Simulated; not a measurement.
# A thicker film of CaSe (001) from two thinner ones

In a field along its normal an insulating film takes a dipole p. Written as a length, p/(ε₀AE), it should grow by 1 − 1/ε for each ångström added.

**Method.** Plane waves with PAW datasets (the program's set soft_2), PBE; rocksalt films relaxed at a bulk in-plane lattice constant near the measured one, then held in weak fields of both signs with a dipole correction (A is the cell's area, E the outer field).

| run | distance between the outer atoms (Å) | p/(ε₀AE) (Å) |
| --- | --- | --- |
| 3 units | 6.060 | 7.920 |
| 5 units | 12.044 | 12.823 |
| 8 units | 21.006 | ? |

**Question.** What value belongs in the row marked “?”, and how far can the other rows tell?

Two rows fix a line: slope = (12.823 − 7.920) / (12.044 − 6.060) = 0.8194, intercept 2.9543. That slope means ε = 1/(1 − 0.8194) = 5.54. At 21.006 it gives 0.8194 × 21.006 + 2.9543 = 20.167 Å, beyond the rows fitted. Rounding of the rows alone allows about ±0.004 Å there; two rows can't show whether the line holds.

The run itself gives 20.191 Å: a miss of +0.024 Å, or 0.1 % of the value. The length is met to within 1 %, though ε is more sensitive than the length: the two thickest films give ε = 5.62.

Caveats: This is the electronic response alone. A unit is one step of the cut along the normal (a plane, a pair of planes or a cell), and the layers relax along it, away from their bulk spacing where the functional's lattice constant differs from the one held.

Wall times in the study that this comes from, which may hold more runs than are used here (CaSe), all on 4 threads of Arm Neoverse V1, shared host:

| run | level | atoms | k-mesh | cutoff | runs | wall time |
| --- | --- | --- | --- | --- | --- | --- |
| relaxation of atoms | PBE | 6 | 6×6×1 | 420 eV | 3 | 18 to 22 s each |
| SCF | PBE | 6 | 6×6×1 | 420 eV | 3 | 7.4 to 8.1 s each |
| relaxation of atoms | PBE | 10 | 6×6×1 | 420 eV | 3 | 46 s each |
| SCF | PBE | 10 | 6×6×1 | 420 eV | 3 | 18 to 21 s each |
| relaxation of atoms | PBE | 16 | 6×6×1 | 420 eV | 3 | 1.9 to 2.5 min each |
| SCF and DOS | PBE | 16 | 6×6×1 | 420 eV | 1 | 52 s |
| SCF | PBE | 16 | 6×6×1 | 420 eV | 2 | 54 to 55 s each |
| SCF and bands | PBE | 2 | 8×8×8 | 420 eV | 1 | 1.1 s |
| align-bands (post-processing) | PBE | 16 | – | – | 2 | 0.07 to 0.08 s each |
| SCF | HSE06 | 2 | 6×6×6 | 420 eV | 1 | 8.1 s |
